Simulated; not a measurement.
# Changing one interface of Pb/SnS2/Pb, part 4 of 7

The clean Pb/SnS2/Pb junction against two with a changed interface. Both electrodes are Pb fcc(111); the barrier is SnS2 1T layers (two layers in the relaxed core). In the first transport cell, after relaxation, the nearest pair of electrode and barrier is Pb–S at 3.54 Å, at a slant, too long for a bond, at the lower face and Pb–S at 3.54 Å, at a slant, too long for a bond, at the upper one. A gap without bonds adds to the barrier. Added layers are forced onto the same net, whatever their own spacing. All share a net of side 3.68 Å, which strains the lower electrode by +3.5 % and the barrier by +0.0 %, against typed lattice constants near PBE's. The first steps treat the bulk electrodes alone.

PBE+D3(BJ) DFT, plane waves, PAW files (the session's first sound run).

So far, transmission at the Fermi level (a spin, zone mean): step 4 (the open system: T(E), inserted clean, atomic planes in the barrier 6) 0.143; step 5 (conductance on a fine mesh, inserted clean, atomic planes in the barrier 6) 0.109.

## 6. Relaxing the interfaces, 15 atoms, inserted 1 monolayer of Cu at the left face

This step: PBE+D3(BJ) DFT, plane waves, PAW files.

System of this step: Pb/1 monolayer of Cu/SnS2/Pb. The cell holds 15 atoms: 8 Pb, 1 Cu, 4 S and 2 Sn. Its edges and angles: a = 3.680 Å, b = 3.680 Å, c = 49.531 Å, α = 90.0°, β = 90.0°, γ = 120.0°. Vacuum lies along c.

The new interface needs a relaxation of its own, since bond lengths at the faces set the dipole and the overlap. A short slab in vacuum serves: only the barrier and the layers next to it are taken over, and later cells can add or drop layers in the barrier's middle. The dipole correction removes the field that unlike faces would set up across the vacuum. Dispersion is added because the sheets are held by van der Waals forces.

Contents of input.yaml:

```yaml
crystal:
  lattice:
    - [3.68, 0.0, 0.0]
    - [-1.84, 3.1869734859, 0.0]
    - [0.0, 0.0, 49.5311912592]
  atoms:
    - { symbol: Pb, position: [0.0, 0.0, 0.1615143871] }
    - { symbol: Pb, position: [0.33333333, 0.66666667, 0.2187233273] }
    - { symbol: Pb, position: [0.66666667, 0.33333333, 0.2759322676] }
    - { symbol: Pb, position: [0.0, 0.0, 0.3331412078] }
    - { symbol: Cu, position: [0.33333333, 0.66666667, 0.3708836778] }
    - { symbol: S, position: [0.33333333, 0.66666667, 0.4294326432] }
    - { symbol: Sn, position: [0.0, 0.0, 0.4593128048] }
    - { symbol: S, position: [0.66666667, 0.33333333, 0.4891929664] }
    - { symbol: S, position: [0.33333333, 0.66666667, 0.5485495037] }
    - { symbol: Sn, position: [0.0, 0.0, 0.5784296653] }
    - { symbol: S, position: [0.66666667, 0.33333333, 0.6083098269] }
    - { symbol: Pb, position: [0.0, 0.0, 0.6668587922] }
    - { symbol: Pb, position: [0.33333333, 0.66666667, 0.7240677324] }
    - { symbol: Pb, position: [0.66666667, 0.33333333, 0.7812766727] }
    - { symbol: Pb, position: [0.0, 0.0, 0.8384856129] }
kpoints:
  mp_grid: { grid: [8, 8, 1] }
scf:
  occupations: { method: fermi_dirac, width: 0.1 }
  max_iter: 150
hamiltonian:
  xc: pbe
  dispersion: d3bj
efield:
  axis: 3
  dipole_correction: true
relax:
  f_tol: 0.04
  max_steps: 60
output:
  forces: true
```

Launch:

```bash
dft run input.yaml --threads 4 --pin off --max-ram 12288MiB --backend cpu --events-out ev --progress --plain --runs-dir out
```

Numbers of over 12 decimals in the logs are rounded to 6 here.

The log of the run:

```text
[...]
Crystal: 15 atoms, lattice volume = 580.905 Å³
Basis set: ecut = 420 eV, 11349 PW (Γ), exchange–correlation on 50×50×720 points (8 copies of the dense FFT grid, shifted against one another)
Bands: 110, of which v1, the nominal top of the filled ones, is band 92 counted from 1 (91 counted from 0)
Symmetry: 6 space group operations
[...]
k-points: 10 of 64 (time reversal used)
[...]
SCF iter   1: F=—  HF=-117538.756111 eV  |F-HF|=—  |Δ(HF+E_count)|=         —  Δρ=1.98e-3  dr2=2.60e0  ethr=1.77e-3  p=0.003 e·Å  D=8.06e-4 V/Å  ΔV_dip=-0.04 eV  dr2_dipole=2.11e0  V_vac-E_F(+/−)=3.70/3.74 eV  ⟨swp⟩=8.4  Hψ=4692  notcnv=0
[...]
SCF iter   6: F=-117538.730743 eV  HF=-117538.730753 eV  |F-HF|=9.75e-6  |Δ(HF+E_count)|=   1.74e-5  Δρ=4.21e-5  dr2=1.11e-5  ethr=2.19e-8  p=-0.023 e·Å  D=-7.32e-3 V/Å  ΔV_dip=0.36 eV  dr2_dipole=5.01e-8  V_vac-E_F(+/−)=3.90/3.54 eV  ⟨swp⟩=3.0  Hψ=3755  notcnv=0
[...]
SCF 1 converged in 6 iterations: F = -117538.730743 eV  dr2 = 1.11e-5
[...]
relax step   1: F+E_penalty+E_count = -117538.73074315 eV  Δ(F+E_penalty+E_count) = +0.000e0 eV  max|allowed force component| = 1.026e0 eV/Å  Δτ_max = 0.0000 Å  (6 SCF iters, dr2 threshold 4.00e-5 eV, accepted)
[...]
SCF iter   7: F=-117538.999085 eV  HF=-117538.999087 eV  |F-HF|=2.35e-6  |Δ(HF+E_count)|=   8.47e-6  Δρ=1.50e-5  dr2=1.91e-6  ethr=3.54e-8  p=-0.022 e·Å  D=-6.95e-3 V/Å  ΔV_dip=0.34 eV  dr2_dipole=6.14e-7  V_vac-E_F(+/−)=3.92/3.58 eV  ⟨swp⟩=4.0  Hψ=3310  notcnv=0
[...]
SCF 2 converged in 7 iterations: F = -117538.999085 eV  dr2 = 1.91e-6
relax step   2: F+E_penalty+E_count = -117538.99908512 eV  Δ(F+E_penalty+E_count) = -2.683e-1 eV  max|allowed force component| = 6.613e-1 eV/Å  Δτ_max = 0.1944 Å  (7 SCF iters, dr2 threshold 6.58e-5 eV, accepted)
SCF iter   1: F=—  HF=-117539.331516 eV  |F-HF|=—  |Δ(HF+E_count)|=         —  Δρ=6.10e-3  dr2=2.39e-1  ethr=2.00e-3  p=-0.022 e·Å  D=-6.95e-3 V/Å  ΔV_dip=0.34 eV  dr2_dipole=1.37e-2  V_vac-E_F(+/−)=3.94/3.59 eV  ⟨swp⟩=6.1  Hψ=3103  notcnv=0  defer=2
[...]
SCF iter   7: F=-117539.294772 eV  HF=-117539.294773 eV  |F-HF|=1.02e-6  |Δ(HF+E_count)|=   2.05e-6  Δρ=9.37e-6  dr2=1.50e-6  ethr=5.55e-9  p=-0.020 e·Å  D=-6.24e-3 V/Å  ΔV_dip=0.31 eV  dr2_dipole=1.62e-8  V_vac-E_F(+/−)=3.93/3.62 eV  ⟨swp⟩=4.2  Hψ=3268  notcnv=0
[...]
SCF 3 converged in 7 iterations: F = -117539.294772 eV  dr2 = 1.50e-6
relax step   3: F+E_penalty+E_count = -117539.29477204 eV  Δ(F+E_penalty+E_count) = -2.957e-1 eV  max|allowed force component| = 4.276e-1 eV/Å  Δτ_max = 0.1954 Å  (7 SCF iters, dr2 threshold 2.73e-5 eV, accepted)
[... from here on, the SCF cycles and remarks between the steps are left out ...]
relax step   4: F+E_penalty+E_count = -117539.24916190 eV  Δ(F+E_penalty+E_count) = +4.561e-2 eV  max|allowed force component| = 2.039e0 eV/Å  Δτ_max = 0.1910 Å  (6 SCF iters, dr2 threshold 7.59e-5 eV, rejected (line search))
relax step   5: F+E_penalty+E_count = -117539.36773888 eV  Δ(F+E_penalty+E_count) = -7.297e-2 eV  max|allowed force component| = 3.665e-1 eV/Å  Δτ_max = 0.0929 Å  (8 SCF iters, accepted)
relax step   6: F+E_penalty+E_count = -117539.40968847 eV  Δ(F+E_penalty+E_count) = -4.195e-2 eV  max|allowed force component| = 8.180e-2 eV/Å  Δτ_max = 0.0989 Å  (6 SCF iters, dr2 threshold 5.61e-5 eV, accepted)
relax step   7: F+E_penalty+E_count = -117539.43699994 eV  Δ(F+E_penalty+E_count) = -2.731e-2 eV  max|allowed force component| = 8.924e-2 eV/Å  Δτ_max = 0.1427 Å  (8 SCF iters, accepted)
relax step   8: F+E_penalty+E_count = -117539.45859958 eV  Δ(F+E_penalty+E_count) = -2.160e-2 eV  max|allowed force component| = 9.213e-2 eV/Å  Δτ_max = 0.1945 Å  (8 SCF iters, accepted)
relax step   9: F+E_penalty+E_count = -117539.46850298 eV  Δ(F+E_penalty+E_count) = -9.903e-3 eV  max|allowed force component| = 1.366e-1 eV/Å  Δτ_max = 0.1925 Å  (7 SCF iters, dr2 threshold 8.49e-6 eV, accepted)
relax step  10: F+E_penalty+E_count = -117539.47383624 eV  Δ(F+E_penalty+E_count) = -5.333e-3 eV  max|allowed force component| = 4.045e-2 eV/Å  Δτ_max = 0.0533 Å  (6 SCF iters, dr2 threshold 1.87e-5 eV, accepted)
SCF iter   1: F=—  HF=-117539.474417 eV  |F-HF|=—  |Δ(HF+E_count)|=         —  Δρ=3.12e-4  dr2=5.37e-4  ethr=3.35e-6  p=-0.015 e·Å  D=-4.81e-3 V/Å  ΔV_dip=0.24 eV  dr2_dipole=1.55e-5  V_vac-E_F(+/−)=3.92/3.68 eV  ⟨swp⟩=3.0  Hψ=2716  notcnv=0  defer=34
[...]
SCF iter   7: F=-117539.474482 eV  HF=-117539.474482 eV  |F-HF|=4.63e-9  |Δ(HF+E_count)|=   3.06e-9  Δρ=6.70e-7  dr2=5.25e-9  ethr=5.46e-11  p=-0.016 e·Å  D=-4.83e-3 V/Å  ΔV_dip=0.24 eV  dr2_dipole=2.76e-9  V_vac-E_F(+/−)=3.92/3.68 eV  ⟨swp⟩=4.1  Hψ=3315  notcnv=0
[...]
SCF 11 converged in 7 iterations: F = -117539.474482 eV  dr2 = 5.25e-9
relax step  11: F+E_penalty+E_count = -117539.47448249 eV  Δ(F+E_penalty+E_count) = -6.462e-4 eV  max|allowed force component| = 2.410e-2 eV/Å  Δτ_max = 0.0147 Å  (7 SCF iters, accepted)
SCF converged after 7 iterations
Free energy (F): -117539.474482 eV
[...]
Internal energy: -117539.274541 eV  (E = F + TS)
E sigma→0 (E₀):  -117539.374512 eV
Entropy (-TS):   -0.199942 eV (-13.329 meV/atom)
Fermi energy:    5.595800 eV
Dipole field:    D = -0.004790 V/Å  (p = -0.015376 e·Å, saw-weighted, corrected)
Work function:   Φ+ = 3.9208 eV   Φ− = 3.6836 eV
[...]
--- Forces (eV/Å), atoms counted from 1 ---
  atom   1  Pb     0.00000000    -0.00000000     0.00313726
  atom   2  Pb     0.00000000     0.00000000    -0.00390308
  atom   3  Pb     0.00000000    -0.00000000    -0.00002275
  atom   4  Pb    -0.00000000    -0.00000000    -0.00027624
  atom   5  Cu    -0.00000000     0.00000000     0.00032027
  atom   6  S      0.00000000     0.00000000    -0.00057479
  atom   7  Sn     0.00000000    -0.00000000     0.00260841
  atom   8  S      0.00000000    -0.00000000    -0.00097029
  atom   9  S      0.00000000     0.00000000     0.00212343
  atom  10  Sn     0.00000000     0.00000000    -0.01923736
  atom  11  S     -0.00000000    -0.00000000     0.02409557
  atom  12  Pb     0.00000000    -0.00000000    -0.01282015
  atom  13  Pb    -0.00000000     0.00000000     0.00795549
  atom  14  Pb     0.00000000    -0.00000000    -0.00035387
  atom  15  Pb     0.00000000     0.00000000    -0.00208508
  max |Σ_I F_I| component: 3.19e-6 eV/Å
--- Relaxed structure (11 steps of the walk, 10 accepted, 0 SCFs on fresh bases) ---
  F+E_penalty+E_count = -117539.47448249 eV   max|allowed force component| = 2.410e-2 eV/Å
  atoms:
    - { symbol: Pb, position: [-3.207310957558176e-17, -1.7270135943208985e-17, 0.179594] }
    - { symbol: Pb, position: [0.333333, 0.666667, 0.234817] }
    - { symbol: Pb, position: [0.666667, 0.333333, 0.290013] }
[...]
- { symbol: Cu, position: [0.333333, 0.666667, 0.379364] }
    - { symbol: S, position: [0.333333, 0.666667, 0.423048] }
    - { symbol: Sn, position: [-3.2073109575581756e-17, -1.7270135943208982e-17, 0.454520] }
    - { symbol: S, position: [0.666667, 0.333333, 0.483881] }
    - { symbol: S, position: [0.333333, 0.666667, 0.541700] }
[...]
- { symbol: S, position: [0.666667, 0.333333, 0.602527] }
[...]
- { symbol: Pb, position: [0.333333, 0.666667, 0.717498] }
    - { symbol: Pb, position: [0.666667, 0.333333, 0.773261] }
    - { symbol: Pb, position: [-3.207310957558176e-17, -1.727013594320899e-17, 0.828687] }
```

The job ended after 2.3 min (4 threads of Arm Neoverse V2, shared host; peak memory 1.8 GiB).

This run has no spin polarisation although its electron count is odd.

The steps of the relaxation:

```
step  energy less that of the first step (eV)  largest force component (eV/Å)
   1                                   0.0000                          1.0261
   2                                  -0.2683                          0.6613
   3                                  -0.5640                          0.4276
   4                                  -0.5184                          2.0392
   5                                  -0.6370                          0.3665
   6                                  -0.6789                          0.0818
   7                                  -0.7063                          0.0892
   8                                  -0.7279                          0.0921
   9                                  -0.7378                          0.1366
  10                                  -0.7431                          0.0405
  11                                  -0.7437                          0.0241
```

Relaxation step 4 was tried and not accepted.

Forces are held to the 6 operations that the run works with; a distortion that breaks them can't arise in this run.

The atoms that moved most (Å):

```
atom     dx     dy      dz  length
 Pb1  0.000  0.000   0.896   0.896
 Pb2  0.000  0.000   0.797   0.797
 Pb3  0.000  0.000   0.697   0.697
 Pb4  0.000  0.000   0.550   0.550
Pb15  0.000  0.000  -0.485   0.485
 Cu5  0.000  0.000   0.420   0.420
Pb14  0.000  0.000  -0.397   0.397
Pb12  0.000  0.000  -0.362   0.362
```

This step gave:

| Item | Value |
| --- | --- |
| free energy | -117539.4745 eV |
| Fermi energy | 5.596 eV |

The largest force component on a free atom ends at 0.024 eV/Å. At one or more of this run's solves the program warned of density in the dipole ramp over its bound, where dipole, forces and levels can be off.

(Continued in part 5 of 7.)

[Logs are printed without paths, hosts, clocks, repeated set-up lines and the standing remarks that a program may print on its own settings, such as how far it seeks lower states.]

[Hosts, paths, dates, database ids (printed as entryN), source tags and the programs' standing remarks are cut or masked in the printed files.]
